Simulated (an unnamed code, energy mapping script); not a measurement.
## Spin model of NaTiO2 in the alpha-NaFeO2 structure from collinear orders

Wanted: the magnetic order of NaTiO2 in the alpha-NaFeO2 structure, its couplings and an estimate of its ordering temperature, by LDA.

Main program and level: unnamed code; LDA; plane waves, collinear spin, no spin–orbit coupling.

This is a report of a sequence of runs, with most program output left out.

## (1) Starting point

Symmetry: R-3m, No. 166, trigonal system. Conventional cell: a = 3.105 Å, b = 3.105 Å, c = 15.918 Å, α = 90.00°, β = 90.00°, γ = 120.00°. Nearest to Na lie 6 O at 2.39 Å. Nearest to Ti lie 6 O at 2.09 Å. Nearest to O lie 3 Ti at 2.09 Å and 3 Na at 2.39 Å. alpha-NaFeO2 prototype, lattice guessed from radii. Farther neighbours and most contacts between anions are not listed.

As a file:

```cif
data_structure
_symmetry_space_group_name_H-M 'R-3m:H'
_symmetry_Int_Tables_number 166
_cell_length_a 3.1052
_cell_length_b 3.1052
_cell_length_c 15.9176
_cell_angle_alpha 90.000
_cell_angle_beta 90.000
_cell_angle_gamma 120.000
_cell_volume 132.92
loop_
_atom_site_label
_atom_site_type_symbol
_atom_site_symmetry_multiplicity
_atom_site_Wyckoff_symbol
_atom_site_fract_x
_atom_site_fract_y
_atom_site_fract_z
_atom_site_occupancy
Na1 Na 3 a 0.00000 0.00000 0.00000 1
Ti1 Ti 3 b 0.66667 0.33333 0.83333 1
O1 O 6 c 0.33333 0.66667 0.90068 1
```

This cell was built for the study (alpha-NaFeO2 prototype, lattice guessed from radii), not taken from an experiment; the compound need not form in this structure.

The cell was relaxed beforehand in the unnamed code under PBE with U = 3 eV on Ti d, ortho-atomic projectors, D3(BJ) dispersion, from parallel moments.

A plain semilocal functional is the cheapest rung. It tends to spread open shells too far.

## (2) Order 1: parallel, cell A of 8 atoms

Each cell gets its own parallel run on the same mesh, so that most of the mesh error cancels in the differences.

The input, input.yaml:

```yaml
crystal:
  lattice:
    - [-1.552576452, 2.689141299, 0.0]
    - [-4.657729356, -2.689141299, 0.0]
    - [1.552576452, 0.896380433, 5.305871594]
  atoms:
    - { symbol: Na, position: [0.5, 0.5, 0.0] }
    - { symbol: Na, position: [0.0, 0.0, 0.0] }
    - { symbol: Ti, position: [0.5, 0.0, 0.5], spin: 1.0 }
    - { symbol: Ti, position: [0.0, 0.5, 0.5], spin: 1.0 }
    - { symbol: O, position: [0.5, 0.734008468, 0.702025404] }
    - { symbol: O, position: [0.0, 0.234008468, 0.702025404] }
    - { symbol: O, position: [0.5, 0.265991532, 0.297974596] }
    - { symbol: O, position: [0.0, 0.765991532, 0.297974596] }
magnetization:
  spin_polarized: true
kpoints:
  mp_grid: { grid: [8, 5, 5] }
hamiltonian:
  xc: lda
scf:
  occupations: { method: fermi_dirac, width: 0.05 }
output:
  eigenvalues: true
```

Started as:

```console
$ dft run input.yaml --threads 4 --pin off --max-ram 8192MiB --backend cpu --events-out ev --progress --plain --runs-dir out
```

The job ended after 13 s (4 threads of Arm Neoverse V2, shared host; peak memory 0.49 GiB; 43 s of CPU time).

Spin moment in the sphere by atom:

| atom | spin moment in the sphere (μB) |
| --- | --- |
| Na1 | 0.002 |
| Na2 | 0.002 |
| Ti3 | 0.559 |
| Ti4 | 0.559 |
| O5 | 0.012 |
| O6 | 0.012 |
| O7 | 0.012 |
| O8 | 0.012 |

The run ends ferromagnetic.

## (3) Run 2 (compensated +−; cell A, 8 atoms)

This order reverses 4 of the 6 neighbours at 5.60 Å, counted for an average magnetic atom.

input.yaml: that of step 2 with these lines changed.

```diff
@@ -9,3 +9,3 @@
     - { symbol: Ti, position: [0.5, 0.0, 0.5], spin: 1.0 }
-    - { symbol: Ti, position: [0.0, 0.5, 0.5], spin: 1.0 }
+    - { symbol: Ti, position: [0.0, 0.5, 0.5], spin: -1.0 }
     - { symbol: O, position: [0.5, 0.734008468, 0.702025404] }
```

Elapsed: 74 s, on 4 threads; peak memory 1.3 GiB.

Spin moment in the sphere by atom:

| atom | spin moment in the sphere (μB) |
| --- | --- |
| Na1 | -0.002 |
| Na2 | -0.002 |
| Ti3 | -0.559 |
| Ti4 | -0.559 |
| O5 | -0.012 |
| O6 | -0.012 |
| O7 | -0.012 |
| O8 | -0.012 |

The run ends ferromagnetic, not as typed: a moment turned or collapsed in the SCF or in the program's search for a lower state.

## (4) Run 3 (parallel; cell B, 12 atoms)

The parallel order again, as the reference for this cell.

The input, input.yaml:

```yaml
crystal:
  lattice:
    - [-4.657729356, -2.689141299, 0.0]
    - [-4.657729356, 2.689141299, 0.0]
    - [-1.552576452, -0.896380433, -5.305871594]
  atoms:
    - { symbol: Na, position: [0.666666667, 0.666666667, 0.0] }
    - { symbol: Na, position: [0.333333333, 0.333333333, 0.0] }
    - { symbol: Na, position: [0.0, 0.0, 0.0] }
    - { symbol: Ti, position: [0.166666667, 0.666666667, 0.5], spin: 1.0 }
    - { symbol: Ti, position: [0.833333333, 0.333333333, 0.5], spin: 1.0 }
    - { symbol: Ti, position: [0.5, 0.0, 0.5], spin: 1.0 }
    - { symbol: O, position: [0.900675135, 0.666666667, 0.297974596] }
    - { symbol: O, position: [0.567341801, 0.333333333, 0.297974596] }
    - { symbol: O, position: [0.234008468, 0.0, 0.297974596] }
    - { symbol: O, position: [0.432658199, 0.666666667, 0.702025404] }
    - { symbol: O, position: [0.099324865, 0.333333333, 0.702025404] }
    - { symbol: O, position: [0.765991532, 0.0, 0.702025404] }
magnetization:
  spin_polarized: true
kpoints:
  mp_grid: { grid: [6, 6, 5] }
hamiltonian:
  xc: lda
scf:
  occupations: { method: fermi_dirac, width: 0.05 }
output:
  eigenvalues: true
```

The job ended after 34 s (4 threads; peak memory 0.77 GiB).

The run ends ferromagnetic. For each magnetic atom its energy differs from the parallel run of the first cell by -0.83 meV, an error that one common reference would have brought in.

## (5) Order 4: uncompensated ++−, cell B of 12 atoms

This order reverses 2.67 of the 6 neighbours at 5.60 Å, counted for an average magnetic atom.

input.yaml: that of step 4 with these lines changed.

```diff
@@ -11,3 +11,3 @@
     - { symbol: Ti, position: [0.833333333, 0.333333333, 0.5], spin: 1.0 }
-    - { symbol: Ti, position: [0.5, 0.0, 0.5], spin: 1.0 }
+    - { symbol: Ti, position: [0.5, 0.0, 0.5], spin: -1.0 }
     - { symbol: O, position: [0.900675135, 0.666666667, 0.297974596] }
```

Run time: 36 s. Hardware: 4 threads; peak memory 0.83 GiB; 2 min of CPU time.

The run ends ferromagnetic, not as typed: a moment turned or collapsed in the SCF or in the program's search for a lower state.

## (6) Order 5: parallel, cell C of 8 atoms

A new cell needs its own zero of energy.

The input, input.yaml:

```yaml
crystal:
  lattice:
    - [-3.105152904, 0.0, 0.0]
    - [0.0, 5.378282598, 0.0]
    - [1.552576452, -0.896380433, -5.305871594]
  atoms:
    - { symbol: Na, position: [0.0, 0.0, 0.0] }
    - { symbol: Na, position: [0.5, 0.5, 0.0] }
    - { symbol: Ti, position: [0.25, 0.75, 0.5], spin: 1.0 }
    - { symbol: Ti, position: [0.75, 0.25, 0.5], spin: 1.0 }
    - { symbol: O, position: [0.648987298, 0.882995766, 0.297974596] }
    - { symbol: O, position: [0.148987298, 0.382995766, 0.297974596] }
    - { symbol: O, position: [0.851012702, 0.617004234, 0.702025404] }
    - { symbol: O, position: [0.351012702, 0.117004234, 0.702025404] }
magnetization:
  spin_polarized: true
kpoints:
  mp_grid: { grid: [9, 5, 9] }
hamiltonian:
  xc: lda
scf:
  occupations: { method: fermi_dirac, width: 0.05 }
output:
  eigenvalues: true
```

The job ended after 24 s (4 threads; peak memory 0.67 GiB; 74 s of CPU time).

The run ends ferromagnetic. For each magnetic atom its energy differs from the parallel run of the first cell by -0.31 meV, an error that one common reference would have brought in.

## (7) Run 6 (compensated +−; cell C, 8 atoms)

This order reverses 2 of the 6 neighbours at 5.60 Å, counted for an average magnetic atom.

input.yaml: that of step 6 with these lines changed.

```diff
@@ -9,3 +9,3 @@
     - { symbol: Ti, position: [0.25, 0.75, 0.5], spin: 1.0 }
-    - { symbol: Ti, position: [0.75, 0.25, 0.5], spin: 1.0 }
+    - { symbol: Ti, position: [0.75, 0.25, 0.5], spin: -1.0 }
     - { symbol: O, position: [0.648987298, 0.882995766, 0.297974596] }
```

It took 2.2 min on 4 threads; peak memory 2 GiB.

The run ends ferromagnetic, not as typed: a moment turned or collapsed in the SCF or in the program's search for a lower state.

## (8) Order 7: parallel, cell D of 8 atoms

This run holds the same structure in another cell (b 5.378 → 3.105 Å, c 5.601 → 10.762 Å, α 99.2 → 81.7°, β 106.1 → 81.7°, γ 90.0 → 60.0°).

The input, input.yaml:

```yaml
crystal:
  lattice:
    - [1.552576452, -2.689141299, 0.0]
    - [3.105152904, 0.0, 0.0]
    - [1.552576452, -0.896380433, 10.611743188]
  atoms:
    - { symbol: Na, position: [0.0, 0.0, 0.0] }
    - { symbol: Na, position: [0.5, 0.5, 0.5] }
    - { symbol: Ti, position: [0.75, 0.75, 0.75], spin: 1.0 }
    - { symbol: Ti, position: [0.25, 0.25, 0.25], spin: 1.0 }
    - { symbol: O, position: [0.882995766, 0.882995766, 0.351012702] }
    - { symbol: O, position: [0.382995766, 0.382995766, 0.851012702] }
    - { symbol: O, position: [0.617004234, 0.617004234, 0.148987298] }
    - { symbol: O, position: [0.117004234, 0.117004234, 0.648987298] }
magnetization:
  spin_polarized: true
kpoints:
  mp_grid: { grid: [10, 10, 10] }
hamiltonian:
  xc: lda
scf:
  occupations: { method: fermi_dirac, width: 0.05 }
output:
  eigenvalues: true
```

The job ended after 24 s (4 threads; peak memory 0.67 GiB; 72 s of CPU time).

The run ends ferromagnetic. For each magnetic atom its energy differs from the parallel run of the first cell by -0.24 meV, an error that one common reference would have brought in.

## (9) Order 8: compensated +−, cell D of 8 atoms

This order reverses 6 of the 6 neighbours at 5.60 Å, counted for an average magnetic atom.

input.yaml: that of step 8 with these lines changed.

```diff
@@ -9,3 +9,3 @@
     - { symbol: Ti, position: [0.75, 0.75, 0.75], spin: 1.0 }
-    - { symbol: Ti, position: [0.25, 0.25, 0.25], spin: 1.0 }
+    - { symbol: Ti, position: [0.25, 0.25, 0.25], spin: -1.0 }
     - { symbol: O, position: [0.882995766, 0.882995766, 0.351012702] }
```

The job ended after 16 s (4 threads; peak memory 0.67 GiB; 55 s of CPU time).

The run ends antiferromagnetic, 2.82 meV a magnetic atom below the parallel order of its cell (energies taken at zero occupation width, not the printed F).

## (10) Parallel start in cell E (12 atoms)

The input, input.yaml:

```yaml
crystal:
  lattice:
    - [-3.105152904, 0.0, 0.0]
    - [-1.552576452, 0.896380433, 5.305871594]
    - [-1.552576452, 8.067423897, 0.0]
  atoms:
    - { symbol: Na, position: [0.0, 0.0, 0.0] }
    - { symbol: Na, position: [0.333333333, 0.0, 0.333333333] }
    - { symbol: Na, position: [0.666666667, 0.0, 0.666666667] }
    - { symbol: Ti, position: [0.333333333, 0.5, 0.833333333], spin: 1.0 }
    - { symbol: Ti, position: [0.666666667, 0.5, 0.166666667], spin: 1.0 }
    - { symbol: Ti, position: [0.0, 0.5, 0.5], spin: 1.0 }
    - { symbol: O, position: [0.687988709, 0.702025404, 0.921997177] }
    - { symbol: O, position: [0.021322043, 0.702025404, 0.255330511] }
    - { symbol: O, position: [0.354655376, 0.702025404, 0.588663844] }
    - { symbol: O, position: [0.978677957, 0.297974596, 0.744669489] }
    - { symbol: O, position: [0.312011291, 0.297974596, 0.078002823] }
    - { symbol: O, position: [0.645344624, 0.297974596, 0.411336156] }
magnetization:
  spin_polarized: true
kpoints:
  mp_grid: { grid: [9, 9, 9] }
hamiltonian:
  xc: lda
scf:
  occupations: { method: fermi_dirac, width: 0.05 }
output:
  eigenvalues: true
```

Elapsed: 85 s, on 4 threads; peak memory 1.9 GiB.

The run ends ferromagnetic. For each magnetic atom its energy differs from the parallel run of the first cell by -0.34 meV, an error that one common reference would have brought in.

## (11) Order 10: uncompensated ++−, cell E of 12 atoms

This order reverses 1.33 of the 6 neighbours at 5.60 Å, counted for an average magnetic atom.

input.yaml: that of step 10 with these lines changed.

```diff
@@ -11,3 +11,3 @@
     - { symbol: Ti, position: [0.666666667, 0.5, 0.166666667], spin: 1.0 }
-    - { symbol: Ti, position: [0.0, 0.5, 0.5], spin: 1.0 }
+    - { symbol: Ti, position: [0.0, 0.5, 0.5], spin: -1.0 }
     - { symbol: O, position: [0.687988709, 0.702025404, 0.921997177] }
```

Wall time 1.8 min (4 threads); peak memory 2 GiB.

The run ends ferromagnetic, not as typed: a moment turned or collapsed in the SCF or in the program's search for a lower state.

## (12) The fit

Each energy difference is a sum of couplings weighted by the pairs that the order reverses. A few near shells are fitted to the differences by least squares. Energies are those extrapolated to zero occupation width, not the free energies F.

The orders side by side; each is measured from the parallel order in the same cell and on the same mesh:

| order | atoms | energy (meV a magnetic atom) | moments (μB) | moments kept as typed | opposed neighbours at 5.60 Å |
| --- | --- | --- | --- | --- | --- |
| parallel in cell A | 8 | 0.00 | 0.56 | yes | 0 |
| compensated +− in cell A (typed; ended ferromagnetic) | 8 | 0.00 | 0.56 | no | 4 |
| parallel in cell B | 12 | 0.00 | 0.55 | yes | 0 |
| uncompensated ++− in cell B (typed; ended ferromagnetic) | 12 | 0.00 | 0.55 | no | 2.67 |
| parallel in cell C | 8 | 0.00 | 0.56 | yes | 0 |
| compensated +− in cell C (typed; ended ferromagnetic) | 8 | 0.00 | 0.56 | no | 2 |
| parallel in cell D | 8 | 0.00 | 0.57 | yes | 0 |
| compensated +− in cell D | 8 | -2.82 | 0.60 | yes | 6 |
| parallel in cell E | 12 | 0.00 | 0.57 | yes | 0 |
| uncompensated ++− in cell E (typed; ended ferromagnetic) | 12 | 0.00 | 0.57 | no | 1.33 |

Couplings from the energies, with E = −Σ J e·e over ordered pairs:

| pair | distance (Å) | neighbours | J (meV) |
| --- | --- | --- | --- |
| Ti–Ti | 5.60 | 6 | -0.235 |

These orders cannot tell some unfitted shells from fitted ones: the value at 5.60 Å holds J(5.60) + J(6.40) + 2 J(7.12) + 2 J(8.36); other unfitted shells add to the values wholly or in part. No temperature is drawn.

Limits of this fit: the pairs at 3.11 and 5.38 Å are left out of the fit, though near enough to matter; some orders lost their moments or signs, so no temperature is drawn from a model of fixed moments; one energy difference fixes this value, which holds the part of every shell that the order reverses; 4 of the orders did not finish or lost their signs.

## (13) What came out

| Item | Value |
| --- | --- |
| lowest order tried | compensated +− in cell D |
| largest fitted value (a combination of shells), Ti–Ti at 5.60 Å | -0.235 meV |

In words: Of the orders tried, NaTiO2 in the alpha-NaFeO2 structure prefers the order “compensated +− in cell D” under LDA, with 6 of 6 neighbours at 5.60 Å opposed. Orders that were not tried, spirals among them, may lie lower. The largest fitted value is -0.24 meV, at 5.60 Å. It is a combination of shells that these orders cannot split, so neither its size nor its sign can be laid on that pair alone. The orders also reverse pairs at 6.40, 7.12 and 8.36 Å, which are not fitted, so the fitted values hold their part too. No fitted order reverses the pairs at 8.22, 9.32 and 10.76 Å, so their coupling is unknown and is set to zero in the model. 1 energy difference fixes 1 coupling with none to spare, so the fit tests nothing. In the fitted orders moments change by up to 5.1 % against the parallel run of the same cell, so the mapping is rough. Orders that lost their signs are left out of the fit. The pairs at 3.11, 5.38 and 6.21 Å are nearer than the strongest fitted shell or at most 15 % farther, and these orders do not fix their coupling, so no ordering temperature is given. Every order is gapless on its mesh at this level. In a metal exchange reaches farther, and a short model of fixed moments is less apt; where the compound is in fact an insulator, these couplings come from a wrongly metallic state. With a near shell that the orders cannot separate, no temperature is given. Some orders lost their moments or signs, so a model of fixed moments fits this crystal badly and no temperature is given. The cell was built from a prototype and relaxed; a distortion that needs a larger cell, or another structure that the compound may prefer, is not captured.

[Logs and program files are shortened in this print: banners, set-up blocks, solver, clock and traceback lines can be left out without a mark of their own.]

[Logs are printed without paths, hosts, clocks, repeated set-up lines and the standing remarks that a program may print on its own settings, such as how far it seeks lower states.]

[Hosts, paths, dates, database ids (printed as entryN), source tags and the programs' standing remarks are cut or masked in the printed files.]

[Where a cell is said to come from a database of computed structures, the database is the Materials Project.]
